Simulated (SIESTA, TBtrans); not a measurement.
# Transport through 1 layer of Ti in Al(111), on the host's in-plane sites (relaxed at zero bias, lead layers held), first of a series, part 2 of 2

Aim: the trend of the conductance over a series that starts from 1 layer of Ti in Al(111), on the host's in-plane sites (relaxed at zero bias, lead layers held). The current runs along the third cell vector; the first and last atoms are layers of the leads.

SIESTA 5.4.2 and TBtrans 5.4.2; PBE, numerical atomic orbitals (DZP), PseudoDojo norm-conserving files converted to PSML; Green functions with half-infinite leads (the session's first sound run).

So far, conductance (G₀): step 5 (T(E) at 0 V, 15 atoms, case layers 1) 0.436. Also open channels of the lead: step 5 1.30.

**7. T(E) at 0 V, 15 atoms, case layers 2**

This step: PBE, numerical atomic orbitals (DZP), PseudoDojo norm-conserving files converted to PSML; Hamiltonian of the periodic cell between leads' self-energies (TBtrans 5.4.2).

Contents of TBT.fdf:

```
TS.Voltage 0 eV
TBT.HS DEV.TSHS
%block TBT.k
  18 0 0 0.0
  0 18 0 0.0
  0 0 1 0.0
%endblock TBT.k
%block TBT.Contour.line
  from -1.02 eV to 1.02 eV
  delta 0.04 eV
  method mid-rule
%endblock TBT.Contour.line
TBT.T.Bulk true
TBT.DOS.Gf true
TBT.T.Eig 0
TBT.Elecs.Eta 0.0001 eV
%include DEV.fdf
```

Command:

```console
$ OMP_NUM_THREADS=1 mpirun -n 4 tbtrans TBT.fdf > s1.tbt0.out
```

The job ended after 30 s (4 MPI ranks of Arm Neoverse V1, shared host; peak memory 0.21 GiB).

One spin. Table of transmission by energy, zero at the Fermi level:

energy (eV), transmission and a bar from the least value:
```
   -1.000      0.534 ###################
   -0.960      0.558 ######################
   -0.880      0.565 #######################
   -0.840      0.572 ########################
   -0.800      0.618 ##############################
   -0.720      0.571 ########################
   -0.680      0.530 ##################
   -0.640      0.475 ###########
   -0.560      0.445 #######
   -0.520      0.422 ####
   -0.480      0.467 ##########
   -0.440      0.432 ######
   -0.400      0.404 ##
   -0.360      0.389 
   -0.280      0.434 ######
   -0.240      0.461 #########
   -0.200      0.456 #########
   -0.120      0.456 #########
   -0.080      0.476 ###########
   -0.040      0.504 ###############
    0.000      0.547 #####################
    0.040      0.539 ####################
    0.080      0.525 ##################
    0.120      0.474 ###########
    0.200      0.406 ##
    0.240      0.410 ###
    0.280      0.436 ######
    0.360      0.420 ####
    0.400      0.427 #####
    0.440      0.510 ################
    0.520      0.573 ########################
    0.560      0.585 ##########################
    0.600      0.610 #############################
    0.640      0.589 ##########################
    0.680      0.566 #######################
    0.720      0.581 #########################
    0.800      0.480 ############
    0.840      0.456 #########
    0.880      0.448 ########
    0.960      0.414 ###
    1.000      0.394 #
```

The conductance is 0.524 G0, 20 % over that of the case layers 1. Per area that is a resistance of 0.00174 Ω µm², or 1.05 fΩ m² once the contact resistance of the lead's 1.330 channels (thermal mean) is taken off.

**8. T(E) at 0 V, 15 atoms, case layers 3**

System of this step: 3 layers of Ti in Al(111), on the host's in-plane sites as built, then relaxed. The cell holds 15 atoms: 12 Al and 3 Ti. Its edges and angles: a = 2.857 Å, b = 2.857 Å, c = 35.357 Å, α = 90.0°, β = 90.0°, γ = 60.0°. Regions: left electrode layer, 3 atoms (3 Al); scattering region, 9 atoms (6 Al and 3 Ti); right electrode layer, 3 atoms (3 Al). The structure's axis is c.

Changed here: layers 3. The self-consistent run for this step, of the same form as before, is left out; it ended after 25 cycles.

TBT.fdf is that of step 7.

Command:

```console
$ OMP_NUM_THREADS=1 mpirun -n 4 tbtrans TBT.fdf > s2.tbt0.out
```

The job ended after 28 s (4 MPI ranks; peak memory 0.23 GiB).

One spin. The transmission by energy, zero at the Fermi level:

energy (eV), transmission and a bar from the least value:
```
   -1.000      0.380 ####
   -0.920      0.425 ##########
   -0.880      0.382 ####
   -0.800      0.396 ######
   -0.720      0.420 #########
   -0.640      0.429 ##########
   -0.600      0.448 #############
   -0.520      0.486 ##################
   -0.480      0.525 #######################
   -0.440      0.500 ####################
   -0.360      0.439 ############
   -0.320      0.430 ##########
   -0.240      0.411 ########
   -0.160      0.380 ####
   -0.120      0.406 #######
   -0.040      0.509 #####################
    0.000      0.466 ###############
    0.040      0.471 ################
    0.120      0.463 ###############
    0.160      0.473 ################
    0.240      0.579 ##############################
    0.320      0.518 ######################
    0.360      0.513 #####################
    0.400      0.534 ########################
    0.440      0.525 #######################
    0.520      0.397 ######
    0.600      0.366 ##
    0.640      0.440 ############
    0.720      0.490 ##################
    0.760      0.531 ########################
    0.800      0.484 ##################
    0.880      0.446 #############
    0.920      0.401 #######
    1.000      0.349
```

The conductance is 0.477 G0, 9.4 % over that of the case layers 1. Per area that is a resistance of 0.00191 Ω µm², or 1.23 fΩ m² once the contact resistance of the lead's 1.330 channels (thermal mean) is taken off.

**9. T(E) at 0 V, 18 atoms, case layers 4**

System of this step: 4 layers of Ti in Al(111), on the host's in-plane sites as built, then relaxed. The cell holds 18 atoms: 14 Al and 4 Ti. Cell: a = 2.857 Å, b = 2.857 Å, c = 42.478 Å, α = 90.0°, β = 90.0°, γ = 60.0°. Regions: left electrode layer, 3 atoms (3 Al); scattering region, 12 atoms (8 Al and 4 Ti); right electrode layer, 3 atoms (3 Al). The structure's axis is c.

Changed here: layers 4. The self-consistent run for this step, of the same form as before, is left out; it ended after 32 cycles.

TBT.fdf is that of step 8.

Command:

```console
$ OMP_NUM_THREADS=1 mpirun -n 4 tbtrans TBT.fdf > s3.tbt0.out
```

It took 33 s on 4 MPI ranks; peak memory 0.23 GiB.

One spin. Transmission against energy, zero at the Fermi level:

energy (eV), transmission and a bar from the least value:
```
   -1.000      0.366 ####
   -0.920      0.412 ########
   -0.800      0.529 ###################
   -0.760      0.538 ####################
   -0.720      0.528 ###################
   -0.600      0.460 #############
   -0.520      0.324 
   -0.440      0.388 ######
   -0.320      0.407 ########
   -0.240      0.541 ####################
   -0.160      0.432 ##########
   -0.080      0.537 ####################
   -0.040      0.516 ##################
    0.000      0.456 ############
    0.040      0.479 ##############
    0.160      0.495 ################
    0.240      0.524 ###################
    0.320      0.622 ############################
    0.360      0.645 ##############################
    0.440      0.483 ###############
    0.520      0.455 ############
    0.600      0.424 #########
    0.720      0.324 
    0.800      0.333 #
    0.920      0.333 #
    1.000      0.366 ####
```

The conductance is 0.478 G0, 9.6 % over that of the case layers 1. Per area that is a resistance of 0.00191 Ω µm², or 1.22 fΩ m² once the contact resistance of the lead's 1.330 channels (thermal mean) is taken off.

**10. T(E) at 0 V, 18 atoms, case layers 6**

System of this step: 6 layers of Ti in Al(111), on the host's in-plane sites as built, then relaxed. The cell holds 18 atoms: 12 Al and 6 Ti. Its edges and angles: a = 2.857 Å, b = 2.857 Å, c = 42.725 Å, α = 90.0°, β = 90.0°, γ = 60.0°. Regions: left electrode layer, 3 atoms (3 Al); scattering region, 12 atoms (6 Al and 6 Ti); right electrode layer, 3 atoms (3 Al). The structure's axis is c.

Changed here: layers 6. The self-consistent run for this step, of the same form as before, is left out; it ended after 33 cycles.

TBT.fdf is that of step 9.

Command:

```console
$ OMP_NUM_THREADS=1 mpirun -n 4 tbtrans TBT.fdf > s4.tbt0.out
```

Run time: 33 s. Hardware: 4 MPI ranks; peak memory 0.23 GiB.

One spin. The transmission by energy, zero at the Fermi level:

```
energy (eV)  transmission
     -1.000         0.353
     -0.960         0.417
     -0.880         0.447
     -0.840         0.432
     -0.800         0.493
     -0.720         0.465
     -0.680         0.492
     -0.640         0.501
     -0.560         0.450
     -0.520         0.398
     -0.440         0.404
     -0.400         0.413
     -0.360         0.464
     -0.320         0.497
     -0.280         0.459
     -0.240         0.447
     -0.200         0.351
     -0.120         0.408
     -0.080         0.420
     -0.040         0.509
      0.000         0.505
      0.040         0.519
      0.080         0.473
      0.120         0.479
      0.200         0.589
      0.240         0.463
      0.280         0.434
      0.360         0.458
      0.400         0.508
      0.440         0.543
      0.520         0.547
      0.560         0.416
      0.640         0.368
      0.680         0.447
      0.720         0.410
      0.800         0.384
      0.840         0.352
      0.880         0.309
      0.960         0.401
      1.000         0.335
```

The conductance is 0.498 G0, 14 % over that of the case layers 1. Per area that is a resistance of 0.00183 Ω µm², or 1.15 fΩ m² once the contact resistance of the lead's 1.330 channels (thermal mean) is taken off.

**11. Transmission at zero bias, 21 atoms, case layers 8**

System of this step: 8 layers of Ti in Al(111), on the host's in-plane sites as built, then relaxed. The cell holds 21 atoms: 13 Al and 8 Ti. Cell: a = 2.857 Å, b = 2.857 Å, c = 49.969 Å, α = 90.0°, β = 90.0°, γ = 60.0°. Regions: left electrode layer, 3 atoms (3 Al); scattering region, 15 atoms (7 Al and 8 Ti); right electrode layer, 3 atoms (3 Al). The structure's axis is c.

Changed here: layers 8. The self-consistent run for this step, of the same form as before, is left out; it ended after 37 cycles.

TBT.fdf is that of step 10.

Command:

```console
$ OMP_NUM_THREADS=1 mpirun -n 4 tbtrans TBT.fdf > s5.tbt0.out
```

The job ended after 37 s (4 MPI ranks; peak memory 0.25 GiB).

One spin. Table of transmission by energy, zero at the Fermi level:

energy (eV), transmission and a bar from the least value:
```
   -1.000      0.333 #########
   -0.920      0.452 ####################
   -0.880      0.500 #########################
   -0.800      0.419 #################
   -0.720      0.459 #####################
   -0.680      0.513 ##########################
   -0.600      0.476 ######################
   -0.520      0.474 ######################
   -0.440      0.426 #################
   -0.320      0.406 ################
   -0.240      0.355 ###########
   -0.160      0.458 #####################
   -0.120      0.507 #########################
   -0.040      0.440 ###################
    0.000      0.438 ###################
    0.040      0.467 #####################
    0.160      0.479 #######################
    0.240      0.526 ###########################
    0.280      0.557 ##############################
    0.320      0.484 #######################
    0.440      0.424 #################
    0.480      0.520 ###########################
    0.520      0.481 #######################
    0.600      0.478 ######################
    0.720      0.393 ##############
    0.800      0.360 ###########
    0.920      0.403 ###############
    1.000      0.244
```

The conductance is 0.452 G0, 3.7 % over that of the case layers 1. Per area that is a resistance of 0.00202 Ω µm², or 1.33 fΩ m² once the contact resistance of the lead's 1.330 channels (thermal mean) is taken off.

**12. Comparing the runs**

The runs compared:

```
    case  conductance (G₀)
layers 1            0.4361
layers 2            0.5245
layers 3            0.4772
layers 4            0.4779
layers 6            0.4976
layers 8            0.4521
```

The runs together. The transmission by energy, zero at the Fermi level:

```
energy (eV)  layers 1  layers 2  layers 3  layers 4  layers 6  layers 8
     -1.000     0.722     0.534     0.380     0.366     0.353     0.333
     -0.920     0.673     0.571     0.425     0.412     0.422     0.452
     -0.840     0.620     0.572     0.389     0.454     0.432     0.407
     -0.760     0.608     0.616     0.413     0.538     0.465     0.452
     -0.680     0.601     0.530     0.432     0.532     0.492     0.513
     -0.600     0.572     0.451     0.448     0.460     0.448     0.476
     -0.520     0.550     0.422     0.486     0.324     0.398     0.474
     -0.440     0.485     0.432     0.500     0.388     0.404     0.426
     -0.360     0.477     0.389     0.439     0.340     0.464     0.382
     -0.280     0.469     0.434     0.441     0.472     0.459     0.397
     -0.200     0.422     0.456     0.404     0.466     0.351     0.389
     -0.120     0.449     0.456     0.406     0.480     0.408     0.507
     -0.080     0.458     0.476     0.483     0.537     0.420     0.472
     -0.040     0.448     0.504     0.509     0.516     0.509     0.440
      0.000     0.429     0.547     0.466     0.456     0.505     0.438
      0.040     0.425     0.539     0.471     0.479     0.519     0.467
      0.120     0.462     0.474     0.463     0.457     0.479     0.467
      0.200     0.470     0.406     0.508     0.476     0.589     0.476
      0.280     0.462     0.436     0.543     0.571     0.434     0.557
      0.360     0.481     0.420     0.513     0.645     0.458     0.444
      0.400     0.494     0.427     0.534     0.504     0.508     0.443
      0.440     0.466     0.510     0.525     0.483     0.543     0.424
      0.520     0.465     0.573     0.397     0.455     0.547     0.481
      0.600     0.468     0.610     0.366     0.424     0.367     0.478
      0.680     0.522     0.566     0.480     0.362     0.447     0.396
      0.760     0.487     0.531     0.531     0.324     0.431     0.395
      0.840     0.531     0.456     0.470     0.301     0.352     0.325
      0.920     0.572     0.438     0.401     0.333     0.314     0.403
      1.000     0.591     0.394     0.349     0.366     0.335     0.244
```

**13. Trend over the series**

This step: conductance over a series of junctions (SIESTA post-processed).

The members are gathered to read the trend.

Table of conductance by layers:

```
layers  conductance (G0 = 2e²/h, a cell)
  1.00                             0.436
  2.00                             0.524
  3.00                             0.477
  4.00                             0.478
  6.00                             0.498
  8.00                             0.452
```

**14. Summary of results**

- conductance, layers 1: 0.436 G₀
- conductance, layers 8: 0.452 G₀
- largest force component left on a free atom in the relaxation shown, at its settings: 0.0812 eV/Å

What this shows: The conductance goes from 0.436 to 0.452 G0 as the number of layers goes from 1 to 8, not monotonically: its largest value, 0.524 G0, lies at 2 and its least, 0.436 G0, at 1. In the case layers 1 the junction passes 33 % of what the lead's channels allow. In the case layers 4 T(E) doesn't run one way near the Fermi level; it lies from 0.42 to 0.54 within 0.08 eV. The transverse mesh and the energy step were not refined, so the conductance is not shown to be converged. The film keeps the host's in-plane lattice and layer stacking, a strained phase that need not be stable. fcc stacking is not the stable structure of Ti, so the film is a hypothetical or metastable phase. Of the session's 28 records, 17 are not shown: repeated electrode runs and relaxations, cycles of the same form as earlier ones, some side tests of settings, or summaries that rest on unsound runs.

[Logs are printed without paths, hosts, clocks, repeated set-up lines and the standing remarks that a program may print on its own settings, such as how far it seeks lower states.]

[Hosts, paths, dates, database ids (printed as entryN), source tags and the programs' standing remarks are cut or masked in the printed files.]
